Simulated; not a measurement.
# 1T-SbSeBr monolayer in a perpendicular field, part 2 of 2

Aim: how the 1T-SbSeBr monolayer screens a field along its normal, and what the field does to its bands. A positive field points along +c.

Plane-wave DFT, PBE-D3(BJ), built-in PAW (set soft_1); PAW set soft_1.

So far. Step 2 (Relaxation): The lattice constant a goes from 4.120 to 4.013 Å.

**3. Atoms held, field 0**

A sawtooth potential applies the field, turning back in the middle of the vacuum. With the dipole correction the typed value is the field outside the slab. The induced dipole is small, so the SCF threshold is tight.

The cell differs from the one that the last finished run ended in (c 36.807 → 21.455 Å).

input.yaml reads:

```yaml
crystal:
  lattice:
    - [4.0131900465, 0.0, 0.0]
    - [-2.0065950232, 3.4755245304, 0.0]
    - [0.0, 0.0, 21.4554005073]
  atoms:
    - { symbol: Br, position: [0.6666666667, 0.3333333333, 0.4194748076] }
    - { symbol: Sb, position: [0.0, 0.0, 0.5081265959] }
    - { symbol: Se, position: [0.3333333333, 0.6666666667, 0.5805251924] }
kpoints:
  mp_grid: { grid: [12, 12, 1] }
  band_path:
    path: [[0, 0, 0], [0.5, 0, 0], [0.33333333, 0.33333333, 0], [0, 0, 0]]
    npoints: 16
hamiltonian:
  xc: pbe
  dispersion: d3bj
  pseudopotentials: { kind: paw, paw: { folder: soft_1 } }
scf:
  occupations: { method: fermi_dirac, width: 0.02585 }
  convergence: { dr2_threshold: 1.0e-10 }
efield:
  axis: 3
  dipole_correction: true
  ramp_position: 0.97
  ramp_width: 0.06
  amplitude: 0
output:
  dos: { projected: true, e_range: [-6, 5] }
  write_potential: true
  write_density: true
  volumetric_format: npy
  elf: true
```

On the command line:

```bash
$ dft run input.yaml --threads 2 --pin off --max-ram 3072MiB --backend cpu --events-out ev --progress --plain --runs-dir out
```

Numbers of over 12 decimals in the logs are rounded to 6 here.

Log:

```text
[...]
Crystal: 3 atoms, lattice volume = 299.259 Å³
Basis set: ecut = 420 eV, 5891 PW (Γ)
Bands: 23, of which v1, the nominal top of the filled ones, is band 19 counted from 1 (18 counted from 0)
Symmetry: 6 space group operations
[...]
k-points: 19 of 144 (time reversal used)
[...]
SCF iter   1: F=—  HF=-14739.236283 eV  |F-HF|=—  |Δ(HF+E_count)|=         —  Δρ=1.46e-2  dr2=1.61e0  ethr=3.10e-3  p=-0.000 e·Å  D=-1.88e-7 V/Å  ΔV_dip=0.00 eV  dr2_dipole=2.56e-3  V_vac-E_F(+/−)=5.14/5.14 eV  ⟨swp⟩=8.1  Hψ=2373  notcnv=0
efield: sawtooth ramp at fractional position 0.9700 (set: `efield.ramp_position`, or a place that a band, a saddle search or an elastic batch's reference lends), width 0.0600; the density the first Hamiltonian is built on has a dipole p = -0.000 e·Å; the dipole correction subtracts the counter field D = -1.88e-7 V/Å, which shifts the + side's vacuum level by +0.00 eV against the − side's; the planar-averaged density in the ramp window peaks in size at 1.7e-6 e/Å³
[...]
SCF iter   2: F=—  HF=-14738.890352 eV  |F-HF|=—  |Δ(HF+E_count)|=   3.46e-1  Δρ=5.78e-3  dr2=1.89e-1  ethr=3.10e-3  p=0.025 e·Å  D=1.50e-2 V/Å  ΔV_dip=-0.32 eV  dr2_dipole=5.83e-3  V_vac-E_F(+/−)=5.41/5.73 eV  ⟨swp⟩=3.1  Hψ=857  notcnv=0
[...]
SCF iter  12: F=-14738.862581 eV  HF=-14738.862581 eV  |F-HF|=5.82e-11  |Δ(HF+E_count)|=  1.06e-10  Δρ=9.49e-8  dr2=8.62e-11  ethr=1.00e-12  p=0.038 e·Å  D=2.30e-2 V/Å  ΔV_dip=-0.49 eV  dr2_dipole=1.49e-11  V_vac-E_F(+/−)=4.99/5.48 eV  ⟨swp⟩=1.7  Hψ=1105  notcnv=0
SCF 1 converged in 12 iterations: F = -14738.862581 eV  dr2 = 8.62e-11
[...]
NSCF: frozen V_eff on 49 k-points
efield: sawtooth ramp at fractional position 0.9700 (kept from the solve that this one continues, or follows in the run), width 0.0600; the density the first Hamiltonian is built on has a dipole p = 0.038 e·Å; the dipole correction subtracts the counter field D = 2.30e-2 V/Å, which shifts the + side's vacuum level by -0.49 eV against the − side's; the planar-averaged density in the ramp window peaks in size at 1.6e-6 e/Å³
WARN: The output density's exchange-correlation potential varies sharply where the density is thin. Do not read a vacuum level from v_tot or v_xc, or from such a field of the output density. On a cell that repeats whose density bears no net charge and no dipole along the vacuum's axis use v_es (v_loc + v_h of the components); under efield.dipole_correction with no amplitude use v_es + v_field, which holds any externa [...]
SCF converged after 12 iterations
Free energy (F): -14738.862581 eV
[...]
Internal energy: -14738.862581 eV  (E = F + TS)
E sigma→0 (E₀):  -14738.862581 eV
Fermi energy:    -1.683577 eV
Dipole field:    D = 0.022969 V/Å  (p = 0.037987 e·Å, saw-weighted, corrected)
Work function:   Φ+ = 4.9891 eV   Φ− = 5.4819 eV
Levels:          The Fermi level and band energies are counted from a zero that moves with the ramp; work functions are not
[...]
--- Band table (eV; the first three rows and the last of 19) ---
  k-point 0: bands = [... 15 lower, -4.0091, -3.5175, -3.5175, -2.8093, -1.0731, 0.0519, 0.0519, 2.8589]
  k-point 1: bands = [... 15 lower, -4.1452, -3.8353, -3.5147, -2.5288, -0.7501, 0.0141, 0.1656, 2.9572]
  k-point 2: bands = [... 15 lower, -4.4429, -4.1466, -3.5529, -2.3768, -0.4720, 0.3984, 0.4309, 3.1711]
  k-point 18: bands = [... 15 lower, -6.0801, -4.3109, -4.0867, -2.8148, 0.5130, 0.9769, 1.6143, 5.0138]
```

The job ended after 12 s (2 threads of Intel Xeon Platinum 8375C at 2.90GHz (Ice Lake), shared host; peak memory 0.75 GiB; 23 s of CPU time).

In the SCF lines HF is the Harris–Foulkes energy and dr2 the Hartree energy of the density residual, in eV; the loop may stop once dr2 is under the threshold and the program's other checks hold. Hψ counts applications of the Hamiltonian.

Numbers from this step:

```
gap on the k-mesh                  : 1.282 eV
dipole along the normal            : 0.03799 e·Å
gap along the path                 : 1.261 eV
smallest direct gap along the path : 1.731 eV
step between the vacuum levels     : -0.4928 eV
ionisation energy, upper face      : 5.640 eV
electron affinity, upper face      : 4.379 eV
ionisation energy, lower face      : 6.133 eV
gap, the smaller of path and mesh  : 1.261 eV
```

Running mean over a fixed 2.5 Å (it still follows the layers) of the planar mean; the ramp of the sawtooth is left out. The electron's electrostatic potential energy less the Fermi level by z:

z (Å), electron's electrostatic potential energy less the Fermi level (eV) and a bar from the least value:
```
      3.0       5.48 ##############################
      3.5       5.48 ##############################
      4.0       5.48 ##############################
      4.5       5.48 ##############################
      5.0       5.48 ##############################
      5.5       5.48 ##############################
      6.0       5.46 ##############################
      6.5       5.38 ##############################
      7.0       5.00 #############################
      7.5       3.53 #########################
      8.0       1.31 ##################
      8.5      -0.39 ##############
      9.0      -1.80 ##########
      9.5      -3.83 ####
     10.0      -5.15 
     10.5      -5.22 
     11.0      -5.21 
     11.5      -5.11 
     12.0      -3.90 ####
     12.5      -1.65 ##########
     13.0       0.50 ################
     13.5       2.17 #####################
     14.0       3.43 ########################
     14.5       4.48 ###########################
     15.0       4.87 ############################
     15.5       4.96 #############################
     16.0       4.98 #############################
     16.5       4.99 #############################
     17.0       4.99 #############################
     17.5       4.99 #############################
     18.0       4.99 #############################
```

The density of states has structure finer than the step of the table below, so its rows give means over 0.25 eV, whole bins alone (the curve runs from -6 to 2.6 eV). Peaks (eV: height): -5.010: 4.51, -2.660: 7.93, -2.470: 19.1, -2.170: 6.87, -1.120: 9.71, 2.190: 4.50, 2.410: 7.51.

Table of density of states by energy, zero at the Fermi level of the run, which the smearing sets inside the gap; means over each step:

| energy (eV) | density of states (states/eV a cell) |
| --- | --- |
| -5.50 | 0 |
| -5.25 | 1.02 |
| -5.00 | 2.55 |
| -4.75 | 1.38 |
| -4.50 | 2.29 |
| -4.25 | 2.08 |
| -4.00 | 3.00 |
| -3.75 | 3.40 |
| -3.50 | 2.87 |
| -3.25 | 1.93 |
| -3.00 | 1.65 |
| -2.75 | 2.91 |
| -2.50 | 6.11 |
| -2.25 | 5.54 |
| -2.00 | 2.45 |
| -1.75 | 0.256 |
| -1.50 | 1.15 |
| -1.25 | 2.37 |
| -1.00 | 2.84 |
| -0.75 | 1.99 |
| -0.50 | 0 |
| -0.25 | 0 |
| 0.00 | 0 |
| 0.25 | 0 |
| 0.50 | 7.7e-4 |
| 0.75 | 0.112 |
| 1.00 | 0.303 |
| 1.25 | 0.772 |
| 1.50 | 2.25 |
| 1.75 | 2.56 |
| 2.00 | 2.70 |
| 2.25 | 2.65 |

Projected DOS per atom over height of the atomic layer and energy from the Fermi level. Layers: Br Sb Se from below.

Ten even steps from '_' (0.00 states/eV) to '@' (3.25 states/eV), each cell a mean:
```
..##--
..++::
..==..
__..__
______
______
______
______
..__::
::..--
..__..
..__::
@@__%%
**__==
::....
--::::
==--::
::::..
..::..
::::::
______
______
```
Columns: height of the atomic layer (Å) from 9 to 12.5 (not evenly spaced); rows upwards: energy from the Fermi level (eV) from -5.96 to 2.59.

Electronic bands along the path, in eV, zero at the Fermi level of the run, which the smearing sets inside the gap:

| point | band 16 | band 17 | band 18 | band 19 | band 20 | band 21 | band 22 | band 23 |
| --- | --- | --- | --- | --- | --- | --- | --- | --- |
| Γ | -2.33 | -1.83 | -1.83 | -1.13 | 0.61 | 1.74 | 1.74 | 4.54 |
| halfway | -3.08 | -2.48 | -1.95 | -0.94 | 1.35 | 2.38 | 2.63 | 5.01 |
| M | -3.59 | -2.47 | -2.14 | -1.66 | 1.50 | 2.67 | 2.78 | 4.56 |
| halfway | -3.88 | -2.54 | -2.39 | -1.24 | 2.22 | 2.35 | 2.97 | 5.21 |
| K | -4.40 | -2.63 | -2.40 | -1.13 | 2.20 | 2.66 | 3.30 | 6.70 |
| halfway | -3.08 | -2.50 | -2.24 | -0.78 | 1.85 | 2.17 | 2.71 | 5.26 |
| Γ | -2.33 | -1.83 | -1.83 | -1.13 | 0.61 | 1.74 | 1.74 | 4.54 |

The electronic bands as a text plot (rows in eV, shown from -5.3 to 4.5 only):

```
    4.3 |+                                                      +
    3.9 |
    3.5 |
    3.1 |                         ++++++++++++++
    2.7 |          +++++++++++++++   ++++++++++++++++++++
    2.3 |       +++++            +++++++++++++++++++++   +++
    1.9 |+++++++                ++              +++++++++++++++++
    1.5 |        +++++++++++++++                       ++++++
    1.1 |   +++++                                           +++
    0.7 |+++                                                   ++
    0.3 |
   -0.2 |
   -0.6 |    ****                                     *******
   -1.0 |****    ****                *****************       ****
   -1.4 |            *****     ******
   -1.8 |************     *****                           *******
   -2.2 |******      ********************************************
   -2.6 |  *******************************************   ******
   -3.0 |************                               ***** *******
   -3.4 |    *** **************                 ****   *****
   -3.8 |       *    ****************        ***      ****
   -4.2 |        ***             ************    ******
   -4.7 |           **               **** **********
   -5.1 |             *************************
         Γ                   M           K                      Γ
```

ELF in the ca plane at fractional y = 0.000, with atoms of Sb within 0.2 Å of it. It is the smooth field of the valence electrons, not physical close to the nuclei.

Values, 6 rows by 16 columns, each cell a mean:
```
0.00 0.00 0.00 0.00 0.00 0.01 0.03 0.16 0.35 0.23 0.24 0.05 0.01 0.00 0.00 0.00
0.00 0.00 0.00 0.00 0.00 0.06 0.34 0.37 0.33 0.38 0.44 0.33 0.07 0.00 0.00 0.00
0.00 0.00 0.00 0.00 0.01 0.17 0.66 0.72 0.22 0.28 0.66 0.63 0.21 0.01 0.00 0.00
0.00 0.00 0.00 0.00 0.01 0.15 0.61 0.66 0.22 0.30 0.62 0.58 0.18 0.01 0.00 0.00
0.00 0.00 0.00 0.00 0.00 0.03 0.21 0.25 0.38 0.37 0.35 0.21 0.04 0.00 0.00 0.00
0.00 0.00 0.00 0.00 0.00 0.00 0.02 0.17 0.32 0.18 0.23 0.03 0.00 0.00 0.00 0.00
```
Columns run along c (16.0 Å, from fractional 0.09 to 0.84 of the cell), rows up along a (4.0 Å). Atoms in or near the plane, at fractional coordinates: Sb at (0.51, 0.00).

Electrostatic potential energy in the ca plane at fractional y = 0.000, with atoms of Sb within 0.2 Å of it. With pseudopotentials it is smooth inside the atoms' cores, unlike the true potential.

Ten even steps from '0' (-35 eV) to '9' (4 eV), each cell a mean:
```
99999999999999998500001689999999999999999999
99999999999999998720004789999999999999999999
99999999999999999874457899999999999999999999
99999999999999999988888889999999999999999999
99999999999999888999998888999999999999999999
99999999999999888999998888999999999999999999
99999999999999989998888888999999999999999999
99999999999999999886678889999999999999999999
99999999999999998751126899999999999999999999
99999999999999998610002789999999999999999999
99999999999999998400001689999999999999999999
```
Columns run along c (16.0 Å, from fractional 0.17 to 0.92 of the cell; values clipped at the 3rd and 97th percentile), rows up along a (4.0 Å). Atoms in or near the plane, at fractional coordinates: Sb at (0.51, 0.00).

Valence density in the ca plane at fractional y = 0.000, with atoms of Sb within 0.2 Å of it. It is the smooth field of the valence electrons, not physical close to the nuclei.

Ten steps, logarithmic in the rise over the least value, from '0' (0 e/Å³) to '9' (13 e/Å³), each cell a mean:
```
00000000000000000000013699742100000000000000
00000000000000000000012466531100000000000000
00000000000000000001111233221110000000000000
00000000000000000011111111122211000000000000
00000000000000000112221111112221000000000000
00000000000000000112221101112221000000000000
00000000000000000012211111112211000000000000
00000000000000000011111222221110000000000000
00000000000000000000112345321100000000000000
00000000000000000000013588632100000000000000
00000000000000000000013799842100000000000000
```
Columns run along c (16.0 Å, from fractional 0.09 to 0.84 of the cell), rows up along a (4.0 Å). Atoms in or near the plane, at fractional coordinates: Sb at (0.51, 0.00).

The gap is 1.26 eV, with the valence edge 5.64 eV and the conduction edge 4.38 eV under the upper vacuum level. Spin-orbit coupling, left out in this run, matters for the bands of elements this heavy.

**4. Single point, field 0.1 V/Å**

Edit input.yaml of step 3 so:

```diff
@@ -24,7 +24,6 @@
   dipole_correction: true
-  ramp_position: 0.97
-  ramp_width: 0.06
-  amplitude: 0
+  ramp_position: 0.9301
+  ramp_width: 0.1398
+  amplitude: 0.1
 output:
-  dos: { projected: true, e_range: [-6, 5] }
   write_potential: true
@@ -32,2 +31 @@
   volumetric_format: npy
-  elf: true
```

Log:

```text
[...]
Crystal: 3 atoms, lattice volume = 299.259 Å³
Basis set: ecut = 420 eV, 5891 PW (Γ)
Bands: 23, of which v1, the nominal top of the filled ones, is band 19 counted from 1 (18 counted from 0)
Symmetry: 6 space group operations
[...]
k-points: 19 of 144 (time reversal used)
[...]
--- Band table (eV; the first three rows and the last of 19) ---
  k-point 0: bands = [... 15 lower, -4.0096, -3.5094, -3.5094, -2.7931, -1.0686, 0.0601, 0.0601, 3.0300]
  k-point 1: bands = [... 15 lower, -4.1440, -3.8285, -3.5084, -2.5172, -0.7436, 0.0221, 0.1738, 3.1559]
  k-point 2: bands = [... 15 lower, -4.4398, -4.1391, -3.5486, -2.3683, -0.4637, 0.4070, 0.4393, 3.3359]
  k-point 18: bands = [... 15 lower, -6.0770, -4.3129, -4.0789, -2.8104, 0.5221, 0.9876, 1.6239, 5.0546]
[key lines of the parts left out:]
SCF converged after 13 iterations
Free energy (F): -14738.868440 eV
Fermi energy:    -1.677069 eV
Dipole field:    D = 0.047889 V/Å  (p = 0.079199 e·Å, saw-weighted, corrected)
```

Wall time 11 s (2 threads); peak memory 0.65 GiB.

The dipole is 0.0792 e·Å, 0.0412 e·Å from its value without field, and the gap 1.258 eV.

**5. Atoms held, field -0.1 V/Å**

Edit input.yaml of step 4 so:

```diff
@@ -26,3 +26,3 @@
   ramp_width: 0.1398
-  amplitude: 0.1
+  amplitude: -0.1
 output:
```

Log:

```text
[...]
Crystal: 3 atoms, lattice volume = 299.259 Å³
Basis set: ecut = 420 eV, 5891 PW (Γ)
Bands: 23, of which v1, the nominal top of the filled ones, is band 19 counted from 1 (18 counted from 0)
Symmetry: 6 space group operations
[...]
k-points: 19 of 144 (time reversal used)
[...]
--- Band table (eV; the first three rows and the last of 19) ---
  k-point 0: bands = [... 15 lower, -4.0096, -3.5262, -3.5262, -2.8263, -1.0786, 0.0429, 0.0429, 2.6051]
  k-point 1: bands = [... 15 lower, -4.1474, -3.8427, -3.5218, -2.5412, -0.7575, 0.0051, 0.1565, 2.6996]
  k-point 2: bands = [... 15 lower, -4.4471, -4.1549, -3.5579, -2.3860, -0.4814, 0.3887, 0.4217, 2.9338]
  k-point 18: bands = [... 15 lower, -6.0841, -4.3097, -4.0953, -2.8200, 0.5030, 0.9652, 1.6039, 4.9669]
[key lines of the parts left out:]
SCF converged after 13 iterations
Free energy (F): -14738.860846 eV
Fermi energy:    -1.690955 eV
Dipole field:    D = -0.001984 V/Å  (p = -0.003281 e·Å, saw-weighted, corrected)
```

It took 11 s on 2 threads; peak memory 0.65 GiB.

The dipole is -0.00328 e·Å, -0.0413 e·Å from its value without field, and the gap 1.265 eV.

**6. Response, atoms held**

This step: plane-wave DFT, PBE-D3(BJ), built-in PAW (set soft_1); response to a field along the normal, atoms held; PAW set soft_1.

The dipoles give the slope, and the difference of two potentials shows where the field is screened.

Numbers from this step:

| Quantity | Value |
| --- | --- |
| equivalent conductor thickness p/(ε₀AE) | 5.350 Å |
| distance between the outer atoms | 3.455 Å |

Dipole of the cell against applied field:

| applied field (V/Å) | dipole of the cell (e·Å) |
| --- | --- |
| -0.1000 | -0.00328 |
| 0.0000 | 0.0380 |
| 0.1000 | 0.0792 |

Local field over the applied field, running mean. From the potentials at -0.1 and 0.1 V/Å; running mean over 2.5 Å. Local field over applied field against z:

| z (Å) | local field over applied field |
| --- | --- |
| 4.5 | 0.999 |
| 5.0 | 0.998 |
| 5.5 | 0.993 |
| 6.0 | 0.978 |
| 6.5 | 0.937 |
| 7.0 | 0.846 |
| 7.5 | 0.701 |
| 8.0 | 0.531 |
| 8.5 | 0.359 |
| 9.0 | 0.212 |
| 9.5 | 0.116 |
| 10.0 | 0.0697 |
| 10.5 | 0.0421 |
| 11.0 | 0.0323 |
| 11.5 | 0.0401 |
| 12.0 | 0.0756 |
| 12.5 | 0.169 |
| 13.0 | 0.324 |
| 13.5 | 0.501 |
| 14.0 | 0.675 |
| 14.5 | 0.824 |
| 15.0 | 0.922 |
| 15.5 | 0.970 |
| 16.0 | 0.989 |
| 16.5 | 0.996 |
| 17.0 | 0.999 |

Electrons, planar mean, per unit field. The induced electron density by z:

| z (Å) | induced electron density (e/Å³ per V/Å) |
| --- | --- |
| 4.5 | 2.3e-6 |
| 5.0 | 8.1e-6 |
| 5.5 | 2.8e-5 |
| 6.0 | 9.4e-5 |
| 6.5 | 2.9e-4 |
| 7.0 | 8.4e-4 |
| 7.5 | 0.00208 |
| 8.0 | 0.00349 |
| 8.5 | 0.00236 |
| 9.0 | 8.6e-4 |
| 9.5 | 4.5e-4 |
| 10.0 | -1.6e-4 |
| 10.5 | -9.1e-6 |
| 11.0 | 7.1e-4 |
| 11.5 | 1.9e-4 |
| 12.0 | -7.6e-4 |
| 12.5 | -0.00108 |
| 13.0 | -0.00224 |
| 13.5 | -0.00338 |
| 14.0 | -0.00221 |
| 14.5 | -9.9e-4 |
| 15.0 | -3.9e-4 |
| 15.5 | -1.4e-4 |
| 16.0 | -4.8e-5 |
| 16.5 | -1.6e-5 |
| 17.0 | -4.9e-6 |

The smaller of the gaps on the path and on the k-mesh, counted as 0 under 0.03 eV. The gap by applied field:

| applied field (V/Å) | gap (eV) |
| --- | --- |
| -0.1000 | 1.26 |
| 0.0000 | 1.26 |
| 0.1000 | 1.26 |

By hand: between -0.1 and 0.1 V/Å the dipole changes by 0.08248 e·Å, a slope of 0.4124 e·Å²/V. A perfect conductor of thickness t has p = ε₀AEt, so t = 180.95 × 0.4124 / 13.948 = 5.35 Å (e/ε₀ = 180.95 V·Å, A in Å²).

The induced dipole is that of a conductor 5.35 Å thick.

**7. Results**

| Item | Value |
| --- | --- |
| gap without field | 1.26 eV |
| ionisation energy, upper face | 5.64 eV |
| electron affinity, upper face | 4.38 eV |
| step between the vacuum levels | -0.493 eV |
| equivalent conductor thickness, atoms held | 5.35 Å |

In words: The induced dipole equals that of a perfect conductor 5.35 Å thick, while the outer atoms lie 3.46 Å apart; an out-of-plane ε follows only once a thickness t is chosen, by 1 − 1/ε = 5.35 Å / t. The two faces differ: the vacuum level above lies 0.49 eV lower than the one below. The gap stays within 0.01 eV of 1.26 eV over the fields run, up to 0.1 V/Å in size. Semilocal functionals give gaps that are too small, and excitons are not included. Spin-orbit coupling is left out, which matters for the bands of elements this heavy.

[Logs are printed without paths, hosts, clocks, repeated set-up lines and the standing remarks that a program may print on its own settings, such as how far it seeks lower states.]

[Hosts, paths, dates, database ids (printed as entryN), source tags and the programs' standing remarks are cut or masked in the printed files.]

[Maps of the electrostatic potential energy from the program leave out the sawtooth potential of an applied field or a dipole correction, so their vacuum need not be flat; planar profiles and work functions include it.]

[The density of states shown here was stored with 400 of the rows of the run's finer table, so its peaks can read low, often by over a quarter, or be missed, and its means over a window can be off by a tenth or more.]
